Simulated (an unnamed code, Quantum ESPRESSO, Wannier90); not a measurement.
# zigzag Al chain, bond 2.40 Å, width 1.2 Å: Wannier functions and conductance, part 3 of 5

Aim: a Wannier model and the conductance steps that follow from it, for this wire: zigzag Al chain, bond 2.40 Å, width 1.2 Å.

Quantum ESPRESSO 7.5 and Wannier90 3.1.0; plane-wave DFT, PBE, PseudoDojo norm-conserving pseudopotentials; cross-check by the unnamed code with PAW datasets.

So far. Step 2 (Self-consistent run): The run needed 12 iterations to bring the estimated error under 1e-07 Ry; the largest force on any atom, held or free, is 0.94 eV/Å.

## Step 6: Wannier functions and transport

Level of this step: maximally localised Wannier functions and ballistic conductance; plane-wave DFT, PBE, PseudoDojo norm-conserving pseudopotentials (Wannier90).

After disentangling and localising, transport_mode = bulk builds principal layers from hoppings within dist_cutoff and counts open channels.

File wan.win:

```
num_wann = 8
num_bands = 17
num_iter = 200
num_print_cycles = 20
conv_tol = 1e-8
conv_window = 5
guiding_centres = true
dis_num_iter = 1500
dis_conv_tol = 1e-8
dis_win_min = -13.8934
dis_win_max = 6.1066
dis_froz_max = -1.3934
search_shells = 120
fermi_energy = -2.8934

transport = true
transport_mode = bulk
one_dim_axis = z
dist_cutoff = 16.53
dist_cutoff_mode = one_dim
tran_win_min = -4.0
tran_win_max = 2.0
tran_energy_step = 0.02

bands_plot = true
bands_num_points = 96
begin kpoint_path
G 0.0 0.0 0.0 Z 0.0 0.0 0.5
end kpoint_path

begin projections
Al:s;p
end projections

begin unit_cell_cart
ang
  9.0000000000 0.0000000000 0.0000000000
  0.0000000000 8.0000000000 0.0000000000
  0.0000000000 0.0000000000 4.1569219382
end unit_cell_cart

begin atoms_frac
  Al -0.0666666667 0.0000000000 0.0000000000
  Al 0.0666666667 0.0000000000 0.5000000000
end atoms_frac

mp_grid = 1 1 8
begin kpoints
  0.0 0.0 0.0000000000
  0.0 0.0 0.1250000000
  0.0 0.0 0.2500000000
  0.0 0.0 0.3750000000
  0.0 0.0 0.5000000000
  0.0 0.0 0.6250000000
  0.0 0.0 0.7500000000
  0.0 0.0 0.8750000000
end kpoints
```

Launch:

```console
$ OMP_NUM_THREADS=1 wannier90.x wan > wan.run.log
```

What it wrote:

```text
[banner, memory and clock lines left out]
+---------------------------------------------------+
             |                                                   |
             |                   WANNIER90                       |
             |                                                   |
             +---------------------------------------------------+
             |                                                   |
             |        Welcome to the Maximally-Localized         |
             |        Generalized Wannier Functions code         |
             |                             |
             |                                                   |
             |                                                   |
             |  Wannier90 Developer Group:                       |
             |    Giovanni Pizzi    (EPFL)                       |
             |    Valerio Vitale    (Cambridge)                  |
             |    David Vanderbilt  (Rutgers University)         |
             |    Nicola Marzari    (EPFL)                       |
             |    Ivo Souza         (Universidad del Pais Vasco) |
             |    Arash A. Mostofi  (Imperial College London)    |
             |    Jonathan R. Yates (University of Oxford)       |
             |                                                   |
             |  For the full list of Wannier90 3.x authors,      |
             |  please check the code documentation and the      |
             |  README on the GitHub page of the code            |
             |                                                   |
             |                                                   |
             |                                                   |
             |  [ref] "Wannier90 as a community code:            |
             |        new features and applications",            |
             |        165902 (2020).                             |
             |            |
             |                                                   |
             |  in any publications arising from the use of      |
             |                                                   |
             |  [ref] "Maximally Localized Generalised Wannier   |
             |         Functions for Composite Energy Bands"     |
             |         N. Marzari and D. Vanderbilt              |
             |         Phys. Rev. B 56 12847 (1997)              |
             |                                                   |
             |  [ref] "Maximally Localized Wannier Functions     |
             |         for Entangled Energy Bands"               |
             |         I. Souza, N. Marzari and D. Vanderbilt    |
             |         Phys. Rev. B 65 035109 (2001)             |
             |                                                   |
             |                                                   |
             | Copyright (c) 1996-2020                           |
             |        The Wannier90 Developer Group and          |
             |        individual contributors                    |
             |                                                   |
             |      Release: 3.1.0        5th March    2020      |
             |                                                   |
             | This program is free software; you can            |
             | redistribute it and/or modify it under the terms  |
             | of the GNU General Public License as published by |
             | the Free Software Foundation; either version 2 of |
             | the License, or (at your option) any later version|
             |                                                   |
             | This program is distributed in the hope that it   |
             | will be useful, but WITHOUT ANY WARRANTY; without |
             | even the implied warranty of MERCHANTABILITY or   |
             | FITNESS FOR A PARTICULAR PURPOSE. See the GNU     |
             | General Public License for more details.          |
             |                                                   |
             | You should have received a copy of the GNU General|
             | Public License along with this program; if not,   |
             | write to the Free Software Foundation, Inc.,      |
             | 675 Mass Ave, Cambridge, MA 02139, USA.           |
             |                                                   |
             +---------------------------------------------------+
             +---------------------------------------------------+

 ******************************************************************************
 * -> Using CODATA 2006 constant values                                       *
 *    (                      *
 * -> Using Bohr value from CODATA                                            *
 ******************************************************************************

 Running in serial (with parallel executable)

                                    ------
                                    SYSTEM
                                    ------

                              Lattice Vectors (Ang)
                    a_1     9.000000   0.000000   0.000000
                    a_2     0.000000   8.000000   0.000000
                    a_3     0.000000   0.000000   4.156922

                   Unit Cell Volume:     299.29838  (Ang^3)

                        Reciprocal-Space Vectors (Ang^-1)
                    b_1     0.698132   0.000000   0.000000
                    b_2     0.000000   0.785398   0.000000
                    b_3     0.000000   0.000000   1.511499

 *----------------------------------------------------------------------------*
 |   Site       Fractional Coordinate          Cartesian Coordinate (Ang)     |
 +----------------------------------------------------------------------------+
 | Al   1  -0.06667   0.00000   0.00000   |   -0.60000   0.00000   0.00000    |
 | Al   2   0.06667   0.00000   0.50000   |    0.60000   0.00000   2.07846    |
 *----------------------------------------------------------------------------*
                                ------------
                                K-POINT GRID
                                ------------

             Grid size =  1 x  1 x  8      Total points =    8

 *---------------------------------- MAIN ------------------------------------*
 |  Number of Wannier Functions               :                 8             |
 |  Number of Objective Wannier Functions     :                 8             |
 |  Number of input Bloch states              :                17             |
[...]
Delta: O_D= -0.2426551E-01 O_OD= -0.1201442E+01 O_TOT= -0.1225708E+01 <-- DLTA
 Cycle:     20
[...]
Sum of centres and spreads ( -0.001847,  0.000002,  8.282600 )    39.61038695

     20    -0.232E-01     4.9763272782       39.6103869473       0.12  <-- CONV
        O_D=      0.5394530 O_OD=     22.8232749 O_TOT=     39.6103869 <-- SPRD
 Delta: O_D= -0.3909507E-02 O_OD= -0.1924751E-01 O_TOT= -0.2315702E-01 <-- DLTA
 Cycle:     40
[...]
Sum of centres and spreads ( -0.001688,  0.000002,  4.229077 )    26.02595582

     40    -0.187E+01     5.8296417062       26.0259558204       0.13  <-- CONV
        O_D=      0.3876242 O_OD=      9.3906727 O_TOT=     26.0259558 <-- SPRD
 Delta: O_D= -0.9920546E+00 O_OD= -0.8732200E+00 O_TOT= -0.1865275E+01 <-- DLTA
 Cycle:     60
[...]
Sum of centres and spreads ( -0.001330,  0.000003,  4.160983 )    20.64294819

     60    -0.440E-02     0.2707505794       20.6429481914       0.14  <-- CONV
        O_D=      0.0558465 O_OD=      4.3394427 O_TOT=     20.6429482 <-- SPRD
 Delta: O_D= -0.1285627E-02 O_OD= -0.3118069E-02 O_TOT= -0.4403696E-02 <-- DLTA
 Cycle:     80
[...]
Sum of centres and spreads ( -0.001545,  0.000010,  4.158311 )    20.63140939

     80    -0.877E-04     0.0547150825       20.6314093907       0.14  <-- CONV
        O_D=      0.0510420 O_OD=      4.3327084 O_TOT=     20.6314094 <-- SPRD
 Delta: O_D= -0.4568707E-04 O_OD= -0.4205173E-04 O_TOT= -0.8773880E-04 <-- DLTA
 Cycle:    100
[...]
Sum of centres and spreads ( -0.001648,  0.000031,  4.158154 )    20.63035931

    100    -0.402E-04     0.0226492860       20.6303593100       0.15  <-- CONV
        O_D=      0.0509499 O_OD=      4.3317503 O_TOT=     20.6303593 <-- SPRD
 Delta: O_D= -0.3501124E-04 O_OD= -0.5181383E-05 O_TOT= -0.4019262E-04 <-- DLTA

 Writing checkpoint file wan.chk... done

 Cycle:    120
[...]
Sum of centres and spreads ( -0.001704,  0.000108,  4.158145 )    20.62964467

    120    -0.254E-04     0.0190153737       20.6296446702       0.16  <-- CONV
        O_D=      0.0510183 O_OD=      4.3309673 O_TOT=     20.6296447 <-- SPRD
 Delta: O_D=  0.3548278E-04 O_OD= -0.6084373E-04 O_TOT= -0.2536095E-04 <-- DLTA
 Cycle:    140
[...]
Sum of centres and spreads ( -0.001735,  0.000361,  4.157734 )    20.62913745

    140    -0.261E-04     0.0297685882       20.6291374452       0.17  <-- CONV
        O_D=      0.0509541 O_OD=      4.3305243 O_TOT=     20.6291374 <-- SPRD
 Delta: O_D= -0.6199950E-05 O_OD= -0.1992494E-04 O_TOT= -0.2612489E-04 <-- DLTA
 Cycle:    160
[...]
Sum of centres and spreads ( -0.001746,  0.001115,  4.157696 )    20.62878786

    160    -0.145E-04     0.0135730095       20.6287878554       0.18  <-- CONV
        O_D=      0.0509891 O_OD=      4.3301398 O_TOT=     20.6287879 <-- SPRD
 Delta: O_D= -0.3123959E-04 O_OD=  0.1676948E-04 O_TOT= -0.1447010E-04 <-- DLTA
 Cycle:    180
[...]
Sum of centres and spreads ( -0.001751,  0.003791,  4.157696 )    20.62851604

    180    -0.110E-04     0.0124938336       20.6285160433       0.18  <-- CONV
        O_D=      0.0510508 O_OD=      4.3298063 O_TOT=     20.6285160 <-- SPRD
 Delta: O_D=  0.2474894E-04 O_OD= -0.3572943E-04 O_TOT= -0.1098050E-04 <-- DLTA
 Cycle:    200
[...]
Sum of centres and spreads ( -0.001763,  0.014902,  4.157376 )    20.62811093

    200    -0.497E-04     0.0410492526       20.6281109298       0.19  <-- CONV
        O_D=      0.0509318 O_OD=      4.3295201 O_TOT=     20.6281109 <-- SPRD
 Delta: O_D= -0.2910385E-05 O_OD= -0.4674293E-04 O_TOT= -0.4965332E-04 <-- DLTA

 Writing checkpoint file wan.chk... done

 Final State
  WF centre and spread    1  ( -1.509536, -0.010741,  0.011138 )     2.34420733
  WF centre and spread    2  ( -0.496955, -0.001120, -1.212938 )     2.67041288
  WF centre and spread    3  (  0.448300, -0.001181, -0.876266 )     2.52696279
  WF centre and spread    4  ( -0.692230,  0.019133, -0.000311 )     2.77356682
  WF centre and spread    5  (  1.509640, -0.014384,  2.089298 )     2.34391498
  WF centre and spread    6  (  0.496830, -0.001072,  0.865348 )     2.67069777
  WF centre and spread    7  ( -0.448212, -0.001248,  1.202347 )     2.52713010
  WF centre and spread    8  (  0.690400,  0.025514,  2.078760 )     2.77121826
  Sum of centres and spreads ( -0.001763,  0.014902,  4.157376 )    20.62811093

         Spreads (Ang^2)       Omega I      =    16.247659018
        ================       Omega D      =     0.050931841
                               Omega OD     =     4.329520070
    Final Spread (Ang^2)       Omega Total  =    20.628110930

 Writing checkpoint file wan.chk... done

 *---------------------------------------------------------------------------*
 |                               PLOTTING                                    |
 *---------------------------------------------------------------------------*

 Translated centres
    translation centre in fractional coordinate:  0.000000  0.000000  0.250000
  WF centre     1  ( -1.509536, -0.010741,  0.011138 )
  WF centre     2  ( -0.496955, -0.001120,  2.943984 )
  WF centre     3  (  0.448300, -0.001181, -0.876266 )
  WF centre     4  ( -0.692230,  0.019133, -0.000311 )
  WF centre     5  (  1.509640, -0.014384,  2.089298 )
  WF centre     6  (  0.496830, -0.001072,  0.865348 )
  WF centre     7  ( -0.448212, -0.001248,  1.202347 )
  WF centre     8  (  0.690400,  0.025514,  2.078760 )

 Calculating interpolated band-structure

 *---------------------------------------------------------------------------*
 |                              TRANSPORT                                    |
 *---------------------------------------------------------------------------*

 Calculation of Quantum Conductance and DoS: bulk mode

 Maximum imaginary part of the real-space Hamiltonian:     0.008174

     Maximum real part of the real-space Hamiltonian at each lattice point
            Lattice point R           Max |H_ij(R)|
                  -5                     0.000000
                  -4                     0.008646
                  -3                     0.035175
                  -2                     0.374169
                  -1                     3.075324
                   0                     3.075503
                   1                     3.075324
                   2                     0.374169
                   3                     0.035175
                   4                     0.008646
                   5                     0.000000

 Number of unit cells inside the principal layer:     4
 Number of Wannier Functions inside the principal layer:    32

 Calculating quantum conductance and density of states... done

 All done: wannier90 exiting
[key lines of the parts left out:]
|  Fermi energy (eV)                         :            -2.893             |
```

Read from the output:

* lead channels at the Fermi level, one spin: 3.000
* total spread: 20.63 Å²
* gauge-invariant spread: 16.25 Å²
* largest misfit to plane-wave levels between mesh points, inside the frozen window: 0.008123 eV

Per spin. The quantum conductance of the perfect wire, open channels by energy, zero at the Fermi level:

```
energy (eV)  quantum conductance of the perfect wire, open channels
    -4.0000                                                       1
    -3.7600                                                       1
    -3.5000                                                       1
    -3.2600                                                       1
    -3.0000                                                       1
    -2.7600                                                       1
    -2.5000                                                       1
    -2.2600                                                       1
    -2.0000                                                       1
    -1.7600                                                       1
    -1.5000                                                       1
    -1.2600                                                  2.7e-5
    -1.0200                                                  1.1e-7
    -0.7600                                                  4.9e-7
    -0.5000                                                       2
    -0.2600                                                    3.00
     0.0000                                                       3
     0.2400                                                       3
     0.5000                                                       2
     0.7400                                                       2
     1.0000                                                       2
     1.2400                                                       2
     1.5000                                                       2
     1.7400                                                       2
     2.0000                                                       2
```

Wannier functions:

```
no.    x (Å)      y (Å)     z (Å)  spread (Å²)
  1    -1.51   -0.01074   0.01114        2.344
  2   -0.497   -0.00112    -1.213         2.67
  3   0.4483  -0.001181   -0.8763        2.527
  4  -0.6922    0.01913  -3.11e-4        2.774
  5     1.51   -0.01438     2.089        2.344
  6   0.4968  -0.001072    0.8653        2.671
  7  -0.4482  -0.001248     1.202        2.527
  8   0.6904    0.02551     2.079        2.771
```

Electronic bands along the path, in eV, zero at the Fermi level; # counts the bands kept:

```
  point     #1     #2     #3    #4    #5    #6    #7
      Γ  -6.40  -1.29  -0.32  0.44  2.56  3.52  4.05
halfway  -5.88  -2.04  -0.53  0.17  2.28  3.57  5.01
      Z  -4.37  -4.37   0.74  0.74  1.72  1.72  5.49
```

The electronic bands as a text plot (rows in eV, shown from -6.4 to 5.4 only):

```
    5.2 |                 ***************          *************
    4.7 |             ****               **********
    4.2 |***************
    3.7 |********       ****************
    3.2 |                               ********
    2.7 |*********************                  *******
    2.2 |                     **************           *******
    1.7 |                                   *********         ***
    1.2 |                                            *********
    0.7 |                                    *********       ****
    0.2 |**********            **************      **********
   -0.3 |**********************       *************
   -0.7 |                  ***********
   -1.2 |********************
   -1.7 |                    *******
   -2.2 |                           ******
   -2.7 |                                 *****
   -3.2 |                                      ******
   -3.7 |                                            ******
   -4.2 |                                                  ******
   -4.7 |                                                *******
   -5.2 |                                       *********
   -5.7 |                           ************
   -6.2 |***************************
         Γ                                                      Z
```

Bands and channels are those of the Wannier model: bands that were not projected, and all outside the frozen window, are missing or only approximate.

## Step 7: Neighbour list from wannier90 -pp, with num_iter = 0

How much does a setting matter? One run is repeated with a change.

wan_w.win is the input of step 6 with these lines changed:

```diff
@@ -2,3 +2,3 @@
 num_bands = 17
-num_iter = 200
+num_iter = 0
 num_print_cycles = 20
```

Launch:

```console
$ OMP_NUM_THREADS=1 wannier90.x -pp wan_w > wan_w.pp.log
```

## Step 8: Overlaps and projections

The same post-processing, on the changed run.

File wan_w.p2w.in:

```
&inputpp
  prefix = 'nscf'
  outdir = './out'
  seedname = 'wan_w'
  write_mmn = .true.
  write_amn = .true.
  write_unk = .false.
/
```

Launch:

```console
$ OMP_NUM_THREADS=1 mpirun -n 2 pw2wannier90.x -in wan_w.p2w.in > wan_w.p2w.out
```

(Part 3 of 5 ends here.)

[Logs are printed without paths, hosts, clocks, repeated set-up lines and the standing remarks that a program may print on its own settings, such as how far it seeks lower states.]

[Hosts, paths, dates, database ids (printed as entryN), source tags and the programs' standing remarks are cut or masked in the printed files.]

[Maps of the electrostatic potential energy from the unnamed code leave out the sawtooth potential of an applied field or a dipole correction, so their vacuum need not be flat; planar profiles and work functions include it.]
